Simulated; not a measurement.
# Simulated STM of W(110)-(2x1)-Si, longbridge site, part 3 of 3

Aim: Tersoff-Hamann images and vacuum spectra of W(110)-(2x1)-Si, longbridge site.

Plane-wave DFT, PBE, built-in PAW (the session's first sound run).

So far, work function, upper face (eV): step 2 (relaxation) 4.98; step 3 (images and spectra) 4.96.

### 4. Varying the input

Level of this step: plane-wave DFT, PBE, built-in PAW; Tersoff-Hamann images.

A run with a changed input: it repeats the earlier run that gave the images with kpoints.mp_grid.grid from [12, 24, 1] to [3, 6, 1]; its output block differs too.

input.yaml reads:

```yaml
crystal:
  lattice:
    - [5.4732805519, 0.0, 0.0]
    - [0.9122134253, 2.5801291957, 0.0]
    - [0.0, 0.0, 25.9956672056]
  atoms:
    - { symbol: W, position: [0.0, 0.0, 0.3269775664] }
    - { symbol: W, position: [0.5, 0.0, 0.3269775664] }
    - { symbol: W, position: [0.25, 0.5, 0.4129325608] }
    - { symbol: W, position: [0.75, 0.5, 0.4129325608] }
    - { symbol: W, position: [0.0, 0.0, 0.5006788044] }
    - { symbol: W, position: [0.5, 0.0, 0.4994651907] }
    - { symbol: W, position: [0.2568255478, 0.4799706442, 0.5859221328] }
    - { symbol: W, position: [0.7431744522, 0.5200293558, 0.5859221328] }
    - { symbol: Si, position: [0.0, 0.0, 0.6599748481] }
kpoints:
  mp_grid: { grid: [3, 6, 1] }
hamiltonian:
  xc: pbe
scf:
  occupations: { method: fermi_dirac, width: 0.05 }
  convergence: { dr2_threshold: 1.0e-09 }
  n_extra_bands: 20
efield:
  axis: 3
  dipole_correction: true
  ramp_position: 0.97
  ramp_width: 0.06
output:
  band_densities: [{ e_range: [-0.7, 0] }, { e_range: [0, 0.7] }]
  write_potential: true
  write_density: true
  volumetric_format: npy
```

Run with:

```bash
$ dft run input.yaml --threads 4 --pin off --max-ram 6144MiB --backend cpu --events-out ev --progress --plain --runs-dir out
```

Numbers of over 12 decimals in the logs are rounded to 6 here.

What it wrote:

```text
[...]
Crystal: 9 atoms, lattice volume = 367.105 Å³
Basis set: ecut = 420 eV, 7223 PW (Γ)
Bands: 78, of which v1, the nominal top of the filled ones, is band 58 counted from 1 (57 counted from 0)
Symmetry: 2 space group operations
[...]
k-points: 10 of 18
[...]
SCF iter   1: F=—  HF=-83709.812667 eV  |F-HF|=—  |Δ(HF+E_count)|=         —  Δρ=6.31e-3  dr2=9.30e-1  ethr=1.77e-3  p=0.028 e·Å  D=1.39e-2 V/Å  ΔV_dip=-0.36 eV  dr2_dipole=1.08e-1  V_vac-E_F(+/−)=4.65/5.01 eV  ⟨swp⟩=8.8  Hψ=3750  notcnv=0  defer=32
[...]
SCF iter  10: F=-83709.748972 eV  HF=-83709.748972 eV  |F-HF|=1.75e-10  |Δ(HF+E_count)|=   3.55e-9  Δρ=2.75e-7  dr2=5.60e-10  ethr=1.00e-12  p=-0.005 e·Å  D=-2.37e-3 V/Å  ΔV_dip=0.06 eV  dr2_dipole=1.80e-14  V_vac-E_F(+/−)=5.00/4.94 eV  ⟨swp⟩=13.6  Hψ=2995  notcnv=0
SCF 1 converged in 10 iterations: F = -83709.748972 eV  dr2 = 5.60e-10
[...]
SCF converged after 10 iterations
Free energy (F): -83709.748972 eV
[...]
Internal energy: -83709.700893 eV  (E = F + TS)
E sigma→0 (E₀):  -83709.724933 eV
Entropy (-TS):   -0.048079 eV (-5.342 meV/atom)
Fermi energy:    5.196598 eV
Dipole field:    D = -0.002367 V/Å  (p = -0.004802 e·Å, saw-weighted, corrected)
Work function:   Φ+ = 5.0039 eV   Φ− = 4.9423 eV
[...]
--- Band table (eV; the first three rows and the last of 10) ---
  k-point 0: bands = [... 54 lower, 4.4407, 4.5794, 4.6883, 5.1888, 5.8884, 6.0084, 6.1718, 6.9033, ... 16 higher]
  k-point 1: bands = [... 54 lower, 3.9192, 3.9973, 4.2699, 4.3381, 4.9910, 5.5106, 5.7659, 6.1403, ... 16 higher]
  k-point 2: bands = [... 54 lower, 4.3335, 4.6039, 5.1479, 5.3771, 6.3581, 6.4898, 6.7133, 6.8265, ... 16 higher]
  k-point 9: bands = [... 54 lower, 3.6181, 3.7505, 3.7817, 3.9094, 5.1611, 5.3813, 5.6487, 5.9668, ... 16 higher]
--- Band densities, each state counted as filled ---
  window                                       electrons  max residual (eV)  cut levels
  e_range: [-0.7, 0]                            4.000000             4.3e-6           0
  e_range: [0, 0.7]                             4.000000             2.4e-4           0
```

Wall time 11 s (4 threads of Arm Neoverse V1, shared host); peak memory 0.96 GiB; 41 s of CPU time.

| quantity | this run | earlier run | difference |
| --- | --- | --- | --- |
| work function, upper face (eV) | 5.004 | 4.958 | 0.045 |
| dipole along the normal (e·Å) | -0.004802 | -9.36e-4 | -0.0039 |
| decay constant at -0.7 V (Å⁻¹) | 1.291 | 1.314 | -0.023 |
| corrugation at -0.7 V, setpoint from 3 Å (Å) | 1.443 | 1.551 | -0.11 |
| decay constant at +0.7 V (Å⁻¹) | 1.164 | 1.187 | -0.023 |

What moves beyond 0.01 in its unit (for the dipole 0.5 % and 5e-5 e·Å, for corrugations under 0.1 Å a tenth of their size): dipole along the normal (-0.00387 e·Å), corrugation at -0.7 V, setpoint from 3 Å (-0.107 Å), work function, upper face (+0.0454 eV), decay constant at +0.7 V (-0.0234 Å⁻¹) and decay constant at -0.7 V (-0.0225 Å⁻¹).

The change shows in the results, which are not taken further.

### 5. A changed input

An input spoilt on purpose, to show how the run answers: it repeats the earlier run that gave the images with efield.amplitude to 0 and efield.dipole_correction from true to false, and scf.max_iter set to 60; its output block differs too.

input.yaml: that of step 4 with these lines changed.

```diff
@@ -16,3 +16,3 @@
 kpoints:
-  mp_grid: { grid: [3, 6, 1] }
+  mp_grid: { grid: [12, 24, 1] }
 hamiltonian:
@@ -23,7 +23,9 @@
   n_extra_bands: 20
+  max_iter: 60
 efield:
   axis: 3
-  dipole_correction: true
+  dipole_correction: false
   ramp_position: 0.97
   ramp_width: 0.06
+  amplitude: 0
 output:
```

What it wrote:

```text
Error: invalid value for `efield.amplitude`: is zero with dipole_correction: false — the section would apply nothing; set a non-zero amplitude, enable dipole_correction, or remove the block
```

Elapsed: 0.02 s, on 4 threads; peak memory 0.031 GiB.

The input was rejected at the start.

The program's message: “Error: invalid value for `efield.amplitude`: is zero with dipole_correction: false — the section would apply nothing; set a non-zero amplitude, enable dipole_correction, or remove the block”

The fault put into the input: a field block that applies nothing.

### 6. Results

| Property | Result |
| --- | --- |
| work function | 4.96 eV |
| filled states, sample bias -0.2 V, setpoint the mean density at 4.5 Å | corrugation 0.67 Å, highest over Si |
| filled states, sample bias -0.7 V, setpoint the mean density at 3 Å | corrugation 1.6 Å, highest over Si |
| filled states, sample bias -0.7 V, setpoint the mean density at 4.5 Å | corrugation 0.61 Å, highest over Si |
| filled states, sample bias -1.5 V, setpoint the mean density at 3 Å | corrugation 1.2 Å, highest over Si |
| filled states, sample bias -1.5 V, setpoint the mean density at 4.5 Å | corrugation 0.53 Å, highest over Si |
| empty states, sample bias +0.2 V, setpoint the mean density at 4.5 Å | corrugation 0.61 Å, highest over Si |
| empty states, sample bias +0.7 V, setpoint the mean density at 4.5 Å | corrugation 0.67 Å, highest over Si |
| empty states, sample bias +1.5 V, setpoint the mean density at 3 Å | corrugation 1.5 Å, highest over Si |
| empty states, sample bias +1.5 V, setpoint the mean density at 4.5 Å | corrugation 0.61 Å, highest over Si |

What this shows: The bright spots lie over Si in the filled states and over Si in the empty states, with corrugations from 0.53 to 1.6 Å. Between 3 and 5 Å the density falls as exp(−2κz) with κ from 1.15 to 1.32 Å⁻¹, so the current drops by a factor of 9.9 to 14 per ångström. The Tersoff-Hamann model takes an s-wave tip and leaves out forces between tip and sample. The in-plane cell was held at the value typed in, not relaxed. Spin-orbit coupling is left out, which matters for the bands of elements this heavy.

[Logs are printed without paths, hosts, clocks, repeated set-up lines and the standing remarks that a program may print on its own settings, such as how far it seeks lower states.]

[Hosts, paths, dates, database ids (printed as entryN), source tags and the programs' standing remarks are cut or masked in the printed files.]
